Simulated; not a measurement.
**Gaps and forces of random alloy of the monolayer 2H MoS2-WS2 line, x = 0.64 (75 atoms) up the ladder of functionals**

What does exact exchange change in random alloy of the monolayer 2H MoS2-WS2 line, x = 0.64 (75 atoms)?

Calculated with an electronic-structure code; Kohn-Sham DFT, PBE, PAW (set soft_2), plane waves.

## Step 1: Starting point

The cell holds 75 atoms: 9 Mo, 50 S and 16 W. Cell: a = 15.900 Å, b = 15.900 Å, c = 18.500 Å, α = 90.0°, β = 90.0°, γ = 120.0°. It derives from MoS2 (monolayer 2H MoS2-WS2) and WS2, repeated 5×5×1. Monolayer 2H MoS2-WS2: 75 atoms, 16 of 25 Mo sites given to W at random, cell and internal coordinates interpolated linearly between the end members (Vegard's rule); not relaxed, displaced by a Gaussian of 0.02 Å. Lattice constants are starting values near those of PBE. Vacuum lies along c.

What the set-up can't give: The host structure and its lattice constant were typed by rule, without a check against the phase diagram. The Brillouin zone is sampled at Γ only, in a cell whose shortest periodic width is 14 Å. Spin–orbit coupling is left out, which matters for the levels of the heavy elements.

## Step 2: Plane-wave single point

This run is the reference for what follows, at a cutoff of 420 eV.

File input.yaml:

```yaml
crystal:
  lattice:
    - [15.9, 0.0, 0.0]
    - [-7.95, 13.7698, 0.0]
    - [0.0, 0.0, 18.5]
  atoms:
    - { symbol: Mo, position: [0.0016, 0.99911, 0.49943] }
    - { symbol: S, position: [0.13261, 0.06792, 0.58228] }
    - { symbol: S, position: [0.13498, 0.06556, 0.41558] }
    - { symbol: W, position: [0.00075, 0.20212, 0.49777] }
    - { symbol: S, position: [0.13265, 0.26611, 0.58599] }
    - { symbol: S, position: [0.13182, 0.26642, 0.41429] }
    - { symbol: W, position: [0.00048, 0.40085, 0.49881] }
    - { symbol: S, position: [0.13543, 0.46798, 0.58531] }
    - { symbol: S, position: [0.13397, 0.46567, 0.4151] }
    - { symbol: W, position: [0.99863, 0.59961, 0.50057] }
    - { symbol: S, position: [0.13218, 0.66609, 0.58402] }
    - { symbol: S, position: [0.13178, 0.66569, 0.41522] }
    - { symbol: W, position: [0.99876, 0.80034, 0.50179] }
    - { symbol: S, position: [0.13413, 0.86639, 0.5838] }
    - { symbol: S, position: [0.13362, 0.86912, 0.41529] }
    - { symbol: Mo, position: [0.19934, 0.00028, 0.50227] }
    - { symbol: S, position: [0.33393, 0.06756, 0.58509] }
    - { symbol: S, position: [0.33206, 0.06501, 0.41486] }
    - { symbol: W, position: [0.20016, 0.20085, 0.50091] }
    - { symbol: S, position: [0.33471, 0.26708, 0.58572] }
    - { symbol: S, position: [0.33329, 0.26849, 0.41579] }
    - { symbol: W, position: [0.19998, 0.40071, 0.49992] }
    - { symbol: S, position: [0.33586, 0.46887, 0.58713] }
    - { symbol: S, position: [0.33053, 0.46457, 0.41469] }
    - { symbol: Mo, position: [0.20084, 0.60127, 0.50034] }
    - { symbol: S, position: [0.33057, 0.66622, 0.58566] }
    - { symbol: S, position: [0.33418, 0.66777, 0.415] }
    - { symbol: Mo, position: [0.19988, 0.80027, 0.50044] }
    - { symbol: S, position: [0.33367, 0.86684, 0.58404] }
    - { symbol: S, position: [0.3339, 0.86684, 0.41646] }
    - { symbol: W, position: [0.40164, 0.00027, 0.49959] }
    - { symbol: S, position: [0.53284, 0.06728, 0.58485] }
    - { symbol: S, position: [0.53293, 0.06673, 0.41457] }
    - { symbol: W, position: [0.40055, 0.19935, 0.50132] }
    - { symbol: S, position: [0.53427, 0.26753, 0.58358] }
    - { symbol: S, position: [0.53408, 0.26774, 0.41421] }
    - { symbol: W, position: [0.39969, 0.40005, 0.49852] }
    - { symbol: S, position: [0.53434, 0.4679, 0.58383] }
    - { symbol: S, position: [0.53282, 0.46476, 0.41519] }
    - { symbol: W, position: [0.39878, 0.60163, 0.50044] }
    - { symbol: S, position: [0.53274, 0.66554, 0.58614] }
    - { symbol: S, position: [0.53446, 0.66397, 0.41657] }
    - { symbol: W, position: [0.40229, 0.80049, 0.4987] }
    - { symbol: S, position: [0.53429, 0.8664, 0.58411] }
    - { symbol: S, position: [0.53219, 0.86747, 0.41609] }
    - { symbol: Mo, position: [0.59959, 0.00076, 0.49876] }
    - { symbol: S, position: [0.73438, 0.06673, 0.58456] }
    - { symbol: S, position: [0.73384, 0.06793, 0.41605] }
    - { symbol: Mo, position: [0.60077, 0.2002, 0.50008] }
    - { symbol: S, position: [0.73428, 0.267, 0.5855] }
    - { symbol: S, position: [0.73118, 0.26313, 0.41636] }
    - { symbol: Mo, position: [0.60307, 0.40064, 0.49989] }
    - { symbol: S, position: [0.73308, 0.46649, 0.58478] }
    - { symbol: S, position: [0.73155, 0.46592, 0.41416] }
    - { symbol: Mo, position: [0.6001, 0.59957, 0.50054] }
    - { symbol: S, position: [0.73383, 0.6681, 0.58499] }
    - { symbol: S, position: [0.73471, 0.66391, 0.41454] }
    - { symbol: W, position: [0.60297, 0.80367, 0.49973] }
    - { symbol: S, position: [0.73322, 0.86634, 0.5862] }
    - { symbol: S, position: [0.73347, 0.86765, 0.41489] }
    - { symbol: W, position: [0.79863, 0.00046, 0.50054] }
    - { symbol: S, position: [0.93488, 0.06651, 0.5841] }
    - { symbol: S, position: [0.93422, 0.06702, 0.41554] }
    - { symbol: W, position: [0.80075, 0.20169, 0.5004] }
    - { symbol: S, position: [0.93654, 0.26828, 0.58548] }
    - { symbol: S, position: [0.93172, 0.26754, 0.41569] }
    - { symbol: Mo, position: [0.80178, 0.40152, 0.49957] }
    - { symbol: S, position: [0.93396, 0.46585, 0.58688] }
    - { symbol: S, position: [0.93038, 0.46411, 0.41345] }
    - { symbol: W, position: [0.79807, 0.59837, 0.50211] }
    - { symbol: S, position: [0.93195, 0.66472, 0.58597] }
    - { symbol: S, position: [0.9317, 0.66487, 0.41618] }
    - { symbol: W, position: [0.80047, 0.79937, 0.50152] }
    - { symbol: S, position: [0.93467, 0.86902, 0.58531] }
    - { symbol: S, position: [0.93537, 0.86683, 0.41392] }
kpoints:
  mp_grid: { grid: [1, 1, 1] }
hamiltonian:
  xc: pbe
scf:
  occupations: { method: fixed }
output:
  forces: true
  populations: true
  dos:
    method: { smearing: { sigma: 0.08 } }
    de: 0.1
    projected: { site_lists: { Mo: [Mo], S: [S], W: [W] } }
  eigenvalues: true
  write_density: true
  write_potential: true
  volumetric_format: npy
```

Run with:

```console
$ dft run input.yaml --threads 8 --pin off --max-ram 15872MiB --backend cpu --events-out ev --progress --plain --runs-dir out
```

Numbers of over 12 decimals in the logs are rounded to 6 here.

The log of the run:

```text
Engine: dft, x86_64-unknown-linux-gnu
Pseudopotentials: kind: paw
Pseudopotential: Mo, paw, valence charge 14, recommended cutoff 420 eV (normal), Mo.paw
Pseudopotential: S, paw, valence charge 6, recommended cutoff 420 eV (normal), S.paw
Pseudopotential: W, paw, valence charge 14, recommended cutoff 420 eV (normal), W.paw
[... 5 lines on functional and potentials left out ...]
Crystal: 75 atoms, lattice volume = 4050.387 Å³
Basis set: ecut = 420 eV, 79165 PW (Γ), exchange–correlation on 216×216×250 points (8 copies of the dense FFT grid, shifted against one another)
Bands: 400, of which v1, the nominal top of the filled ones, is band 325 counted from 1 (324 counted from 0)
Symmetry: 1 space group operations
Space group: P1 (ITA 1), of the structure as read, at distance tolerance 1.6e-4 Å
k-points: 1
[... 7 lines on functional and potentials left out ...]
Initial density: superposition of atomic densities (neutral atoms: chi_scale 0, normalization atom), corrected by the library's trained network
Initial wavefunctions: pseudopotential atomic-orbital guess
Functional: x = pbe(κ = 0.804, μ = 0.219515), c = pbe(β = 0.066725)
SCF iter   1: F=—  HF=-255927.628413 eV  |F-HF|=—  |Δ(HF+E_count)|=         —  Δρ=3.48e-3  dr2=7.11e-1  ethr=1.77e-3  ⟨swp⟩=6.0  Hψ=1512  notcnv=0  defer=69
preconditioner: auto → Resta (q_TF=auto, 2.011 Å⁻¹)  ε∞=3.4  [insulator: Δε(μ)=1.988 eV  Ē_g=8.042 eV  n_scr=538 (ndim 8)  ℏωp=12.4 eV  f_vac=0.638  ε∞_Penn≈3.4  vacuum switching on, ρ_ref=4.7e-3 e/Å³]
SCF iter   2: F=—  HF=-255927.749494 eV  |F-HF|=—  |Δ(HF+E_count)|=   1.21e-1  Δρ=2.51e-3  dr2=5.79e-1  ethr=1.09e-4  ⟨swp⟩=3.0  Hψ=695  notcnv=0  defer=73
SCF iter   3: F=—  HF=-255927.719940 eV  |F-HF|=—  |Δ(HF+E_count)|=   2.96e-2  Δρ=1.47e-3  dr2=6.68e-2  ethr=8.90e-5  ⟨swp⟩=4.0  Hψ=504  notcnv=0  defer=73
SCF iter   4: F=—  HF=-255927.762832 eV  |F-HF|=—  |Δ(HF+E_count)|=   4.29e-2  Δρ=7.75e-4  dr2=3.39e-2  ethr=1.03e-5  ⟨swp⟩=4.0  Hψ=520  notcnv=0  defer=73
SCF iter   5: F=—  HF=-255927.768864 eV  |F-HF|=—  |Δ(HF+E_count)|=   6.03e-3  Δρ=1.60e-4  dr2=1.71e-3  ethr=5.21e-6  ⟨swp⟩=3.0  Hψ=511  notcnv=0  defer=73
SCF iter   6: F=—  HF=-255927.768890 eV  |F-HF|=—  |Δ(HF+E_count)|=   2.54e-5  Δρ=1.03e-4  dr2=1.06e-3  ethr=2.63e-7  ⟨swp⟩=3.0  Hψ=607  notcnv=0  defer=73
SCF iter   7: F=—  HF=-255927.768769 eV  |F-HF|=—  |Δ(HF+E_count)|=   1.21e-4  Δρ=4.36e-5  dr2=1.88e-4  ethr=1.64e-7  ⟨swp⟩=2.0  Hψ=454  notcnv=0  defer=65
SCF iter   8: F=—  HF=-255927.768771 eV  |F-HF|=—  |Δ(HF+E_count)|=   2.97e-6  Δρ=2.91e-5  dr2=1.21e-4  ethr=2.90e-8  ⟨swp⟩=2.0  Hψ=516  notcnv=0  defer=62
SCF iter   9: F=—  HF=-255927.768777 eV  |F-HF|=—  |Δ(HF+E_count)|=   5.14e-6  Δρ=1.32e-5  dr2=8.12e-6  ethr=1.87e-8  ⟨swp⟩=3.0  Hψ=478  notcnv=0  defer=60
SCF iter  10: F=—  HF=-255927.770389 eV  |F-HF|=—  |Δ(HF+E_count)|=   1.61e-3  Δρ=8.44e-6  dr2=7.92e-6  ethr=1.25e-9  ⟨swp⟩=3.0  Hψ=595  notcnv=0  defer=60
SCF iter  11: F=—  HF=-255927.770388 eV  |F-HF|=—  |Δ(HF+E_count)|=   6.34e-7  Δρ=3.90e-6  dr2=1.46e-6  ethr=1.22e-9  ⟨swp⟩=2.0  Hψ=500  notcnv=0  defer=61
SCF iter  12: F=—  HF=-255927.770388 eV  |F-HF|=—  |Δ(HF+E_count)|=   2.18e-8  Δρ=1.32e-6  dr2=1.05e-7  ethr=2.25e-10  ⟨swp⟩=2.0  Hψ=476  notcnv=0  defer=61
SCF iter  13: F=-255927.770388 eV  HF=-255927.770388 eV  |F-HF|=1.50e-7  |Δ(HF+E_count)|=   1.15e-7  Δρ=7.29e-7  dr2=2.20e-8  ethr=1.54e-11  ⟨swp⟩=23.0  Hψ=3741  notcnv=0
SCF 1 converged in 13 iterations: F = -255927.770388 eV  dr2 = 2.20e-8
  greatest PAW one-centre occupation: 1.000 electrons in one spin orbital (limit 2), on the W atom at site 39 (counted from 0), in its partial waves of l = 0
SCF converged after 13 iterations
Free energy (F): -255927.770388 eV
Harris-Foulkes:  -255927.770388 eV  (|F-HF|=1.50e-7)
Internal energy: -255927.770388 eV  (E = F + TS)
E sigma→0 (E₀):  -255927.770388 eV
Fermi energy:    -0.372535 eV
--- Per-component energies (eV) ---
  E_band       = -11588.316415
  E_kinetic    = 16540.144960
  E_local      = -354445.819003  (includes V_loc(G=0)·N_el)
  E_nonlocal   = 2708.175474
  E_hartree    = 168710.104450
  E_xc         = -10790.603786
  E_vxc        = -10270.964574  (∫ρ·V_xc dr)
  E_paw        = -195822.493281  (= ΣΔE_a)
  E_vpaw       = -3540.057319  (= ΣTr[D̂ρ^β])
  E_aug_tail   = -0.000543  (compensation charges beyond the density's cutoff)
  E_ewald      = 117172.721341
  E_smearing   = -0.000000  (= −TS)
  E_closure    = 0.000000  (closes the sum)
  Σ components = -255927.770388   (vs F -255927.770388, Δ=0.00e0)
--- Forces (eV/Å), atoms counted from 1 ---
  atom   1  Mo    -0.63632453     0.29352645    -0.34543285
  atom   2  S      0.12841862    -0.03337234     1.03899995
  atom   3  S     -0.15696685     0.37776772    -0.00489856
  atom   4  W      0.05865358    -0.59046184     1.11550186
  atom   5  S     -0.09482605     0.20689888    -0.36536613
  atom   6  S      0.39119131     0.18288741    -0.01194049
  atom   7  W      0.01901094     0.23182198     0.73110333
  atom   8  S     -0.27977393    -0.11733338    -0.22817820
  atom   9  S     -0.17521592     0.33990200    -0.09332842
  atom  10  W      0.50933146    -0.54651290    -0.26025455
  atom  11  S      0.02320381     0.11419660     0.20993274
  atom  12  S     -0.02341784     0.15839303     0.14322245
  atom  13  W      0.54296230    -0.19568122    -0.76083359
  atom  14  S     -0.24457327    -0.05014349     0.63760940
[...]
atom  74  S     -0.05359229    -0.26154815     0.24166346
  atom  75  S     -0.32062018    -0.25551223     0.43427123
  max |Σ_I F_I| component: 1.38e-5 eV/Å
--- Band table (eV) ---
  k-point 0: bands = ["-74.2821", "-74.2688", "-74.2684", "-74.2647", [... 384 levels ...], "3.1553", "3.1683", "3.1913", "3.2209", "3.2420", "3.2658", "3.2692", "3.2915", "3.3275", "3.3481", "3.3666", "3.4258"]
--- Löwdin populations: 75 sites ---
  site symbol       q [e]
     0     Mo     13.7241
     1      S      6.0591
     2      S      6.0867
[...]
74      S      6.1067
  spilling = 0.008644 (of n_electrons = 650.000000)
```

The job ended after 31 s (8 threads of AMD EPYC 7B13 (Zen 3), shared host; peak memory 4.9 GiB; 3.7 min of CPU time).

Reading the cycles: dr2 is the Hartree energy of the density residual (eV), the measure of convergence; HF is the Harris–Foulkes estimate of the energy, which meets the free energy F at convergence.

The run gave:

* free energy: -255927.7704 eV
* free energy per atom: -3412.3703 eV/atom
* SCF cycles: 13
* r.m.s. force component: 0.3893 eV/Å
* longest force: 1.568 eV/Å
* Fermi energy: -0.3725 eV
* gap (highest filled to lowest empty level): 1.979 eV
* potential in mid-vacuum, over the Fermi level: 5.83 eV
* potential 4.5 Å over the upper face: 5.83 eV
* potential 4.5 Å under the lower face: 5.829 eV
* spilling of the projection: 0.008644

The r.m.s. force component of 0.39 eV/Å sets the scale for the differences below.

## Step 3: Functional HSE06

HSE06 mixes in a quarter of exact exchange at short range, which counters self-interaction, at a higher cost.

This step: Kohn-Sham DFT, HSE06, PAW (set soft_2), plane waves.

Edit input.yaml of step 2 so:

```diff
@@ -10,3 +10,3 @@
 hamiltonian:
-  xc: pbe
+  xc: hse06
 scf:
@@ -21,4 +21 @@
   eigenvalues: true
-  write_density: true
-  write_potential: true
-  volumetric_format: npy
```

The log of the run:

```text
[...]
davidson cushion auto → on  (no smearing: the cushion is to keep the highest requested band from converging to the state above it; pin scf.eigensolver.cushion to override)
Crystal: 75 atoms, lattice volume = 4050.387 Å³
Basis set: ecut = 420 eV, 79165 PW (Γ), exchange–correlation on 216×216×250 points (8 copies of the dense FFT grid, shifted against one another)
Bands: 400, of which v1, the nominal top of the filled ones, is band 325 counted from 1 (324 counted from 0)
Symmetry: 1 space group operations
[...]
k-points: 1
[...]
SCF iter   1: F=—  HF=-255927.532568 eV  |F-HF|=—  |Δ(HF+E_count)|=         —  Δρ=3.39e-3  dr2=2.96e-1  ethr=1.77e-3  ⟨swp⟩=9.0  Hψ=1799  notcnv=0
[...]
SCF iter   7: F=—  HF=-255927.726591 eV  |F-HF|=—  |Δ(HF+E_count)|=   1.15e-3  Δρ=1.94e-4  dr2=2.45e-3  ethr=3.70e-7  ⟨swp⟩=3.0  Hψ=987  notcnv=0
SCF iter   8: F=-255927.726842 eV  HF=-255927.727063 eV  |F-HF|=2.21e-4  |Δ(HF+E_count)|=   4.72e-4  Δρ=6.94e-5  dr2=3.64e-4  ethr=3.70e-7  ⟨swp⟩=3.0  Hψ=938  notcnv=0
SCF 1 stopped early in 8 iterations: F = -255927.726842 eV  dr2 = 3.64e-4
[...]
Exchange kernel: α = 0.2500, screened, ω = 0.2079 Å⁻¹, Wigner–Seitz truncation, v(0) = 1034.2455 eV·Å³, q-mesh 1×1×1, nearest image of the exchange supercell L = 15.90 Å, pair-density grid 72×72×81, without the augmentation charges, whose exchange is taken in its separable form (sized by the pseudopotential files, 96×96×125 at the most)
Frozen-core exchange: fock
SCF iter   1: F=—  HF=-255987.343917 eV  |F-HF|=—  |Δ(HF+E_count)|=         —  Δρ=5.23e-3  dr2=2.18e0  ethr=5.60e-7  ⟨swp⟩=8.0  Hψ=2283  notcnv=0
[...]
SCF iter  11: F=—  HF=-255987.047128 eV  |F-HF|=—  |Δ(HF+E_count)|=   1.55e-5  Δρ=2.42e-5  dr2=9.00e-5  ethr=2.28e-8  ⟨swp⟩=4.0  Hψ=971  notcnv=0
SCF iter  12: F=-255987.047123 eV  HF=-255987.047122 eV  |F-HF|=9.67e-7  |Δ(HF+E_count)|=   6.36e-6  Δρ=1.31e-5  dr2=4.18e-5  ethr=8.04e-9  ⟨swp⟩=3.0  Hψ=951  notcnv=0
SCF 2 stopped early in 12 iterations: F = -255987.047123 eV  dr2 = 4.18e-5
  Residual-converged pass: ⟨swp⟩=5.0  Hψ=1291  notcnv=0  max |occ|·‖R‖ = 6.5e-6 eV (tolerance 6.7e-6 eV)  dr2=4.19e-5  dr2_onsite=2.46e-7  max |Δocc| = 0.0e0
[...]
hybrid outer 1: dexx = +2.177e-1 eV, tail = 1.62e-4 eV
[...]
Frozen-core exchange: fock
SCF iter   1: F=—  HF=-255987.047495 eV  |F-HF|=—  |Δ(HF+E_count)|=         —  Δρ=3.51e-5  dr2=1.01e-4  ethr=1.24e-7  ⟨swp⟩=4.0  Hψ=1007  notcnv=0
[...]
SCF iter   9: F=—  HF=-255987.047498 eV  |F-HF|=—  |Δ(HF+E_count)|=   2.81e-8  Δρ=7.72e-7  dr2=4.80e-8  ethr=1.66e-11  ⟨swp⟩=3.0  Hψ=960  notcnv=0
SCF iter  10: F=-255987.047498 eV  HF=-255987.047498 eV  |F-HF|=2.07e-8  |Δ(HF+E_count)|=   1.16e-7  Δρ=8.79e-7  dr2=2.94e-8  ethr=2.02e-11 (applied; sched 3.97e-12)  ⟨swp⟩=7.0  Hψ=1159  notcnv=0
SCF 3 converged in 10 iterations: F = -255987.047498 eV  dr2 = 2.94e-8
[...]
hybrid outer 2: dexx = +2.509e-5 eV, tail = 9.40e-8 eV, Δε = 4.03e-3 eV (about 9.33e-5 eV left of the loop's levels), ΔF = 6.66e-3 eV/Å (tail 8.83e-4)
hybrid SCF converged: 2 outer / 22 inner (+8 warm-up), last move |dexx| = 2.51e-5 eV, tail = 9.40e-8 eV
Stability not checked: this state was not tested for a lower state beside it, because the functional holds exact exchange (a hybrid, or Hartree-Fock), whose exchange loop this test does not read (fock_operator; see scf.lower_state_search)
Free energy (F): -255987.047499 eV
Frozen-core exchange: fock
[...]
Internal energy: -255987.047499 eV  (E = F + TS)
E sigma→0 (E₀):  -255987.047499 eV
Fermi energy:    -0.807370 eV
[...]
Σ components = -255987.047499   (vs F -255987.047499, Δ=2.91e-11)
--- Forces (eV/Å), atoms counted from 1 ---
  atom   1  Mo    -0.64082081     0.33045118    -0.34619282
  atom   2  S      0.14664949    -0.04643972     0.56322768
  atom   3  S     -0.17212408     0.38962132     0.52941166
  atom   4  W      0.05787805    -0.62622967     1.18238485
[...]
atom  75  S     -0.32723999    -0.26275617     0.97432525
  max |Σ_I F_I| component: 1.38e-5 eV/Å
--- Band table (eV) ---
[...]
--- Löwdin populations: 75 sites ---
  site symbol       q [e]
     0     Mo     13.6731
     1      S      6.0773
     2      S      6.1054
[...]
74      S      6.1261
  spilling = 0.009344 (of n_electrons = 650.000000)
```

Elapsed: 7.3 min, on 8 threads; peak memory 11 GiB.

Forces differ from the reference by 242 meV/Å r.m.s., 62 % of their size; the gap by +0.61 eV. It took 7.3 min and 30 cycles; the reference's time can't be set against it, since the two runs asked for unlike analyses.

The run gave:

```
free energy                                      : -255987.0475 eV
free energy per atom                             : -3413.1606 eV/atom
SCF cycles                                       : 30
r.m.s. force component                           : 0.4721 eV/Å
longest force                                    : 1.669 eV/Å
Fermi energy                                     : -0.8074 eV
gap (highest filled to lowest empty level) : 2.589 eV
spilling of the projection                       : 0.009344
```

Length of the force by element:

| element | coordination | atoms | mean length of the force (eV/Å) | spread | least | most |
| --- | --- | --- | --- | --- | --- | --- |
| Mo | all | 9 | 0.786 | 0.280 | 0.384 | 1.23 |
| S | all | 50 | 0.67 | 0.282 | 0.0991 | 1.30 |
| W | all | 16 | 1.01 | 0.279 | 0.599 | 1.67 |

Löwdin charges by element (they lack the spilled electrons, 0.081 e an atom on average):

| element | coordination | atoms | mean charge (e) | spread | least | most |
| --- | --- | --- | --- | --- | --- | --- |
| Mo | all | 9 | 0.337 | 0.0091 | 0.325 | 0.351 |
| S | all | 50 | -0.119 | 0.0155 | -0.156 | -0.0773 |
| W | all | 16 | 0.561 | 0.0091 | 0.547 | 0.578 |

States in the cell by windows of 1 eV, zero at the Fermi level; the larger projections on atomic orbitals stand beside the total:

| from (eV) | to (eV) | total | S p | W d | Mo d | S s |
| --- | --- | --- | --- | --- | --- | --- |
| -14 | -13 | 49.7 | 0.9 | 5.2 | 2.9 | 40.0 |
| -13 | -7 | 0.0 | 0.0 | 0.0 | 0.0 | 0.0 |
| -7 | -6 | 38.5 | 23.5 | 6.5 | 3.3 | 1.6 |
| -6 | -5 | 35.7 | 22.9 | 7.0 | 3.7 | 0.9 |
| -5 | -4 | 60.2 | 34.7 | 11.3 | 6.5 | 4.2 |
| -4 | -3 | 63.2 | 42.3 | 11.4 | 6.8 | 1.1 |
| -3 | -2 | 62.4 | 41.4 | 11.2 | 7.1 | 1.4 |
| -2 | -1 | 51.8 | 37.3 | 7.1 | 4.7 | 0.6 |
| -1 | 0 | 37.0 | 9.5 | 15.8 | 10.0 | 0.6 |
| 0 | 1 | 1.3 | 0.4 | 0.5 | 0.3 | 0.0 |
| 1 | 2 | 0.0 | 0.0 | 0.0 | 0.0 | 0.0 |
| 2 | 3 | 29.8 | 9.2 | 8.5 | 9.8 | 0.3 |
| 3 | 4 | 82.3 | 25.4 | 32.9 | 17.7 | 1.7 |

The curve was stored every 0.10 eV, coarse against its broadening of 0.08 eV, so these counts are rough.

With fixed occupations the program's Fermi level is the highest filled level; weight inside the gap is the broadening of levels at its edges.

Between -26 and -14 eV lie 50 more states.

The stored curve holds about 450 of the 650 electrons; the rest, give or take the few that broadening carries across the Fermi level, lie in deeper levels below its range.

The levels nearest the highest filled one (over half full), pooled over k-points and spins:

| level less the highest filled one (eV) | occupation |
| --- | --- |
| -0.294 | 2 |
| -0.282 | 2 |
| -0.248 | 2 |
| -0.238 | 2 |
| -0.213 | 2 |
| 0 | 2 |
| 2.59 | 0 |
| 2.65 | 0 |
| 2.67 | 0 |
| 2.67 | 0 |
| 2.69 | 0 |
| 2.72 | 0 |

(Part 1 of 3 ends here.)

[Logs are printed without paths, hosts, clocks, repeated set-up lines and the standing remarks that a program may print on its own settings, such as how far it seeks lower states.]

[Hosts, paths, dates, database ids (printed as entryN), source tags and the programs' standing remarks are cut or masked in the printed files.]
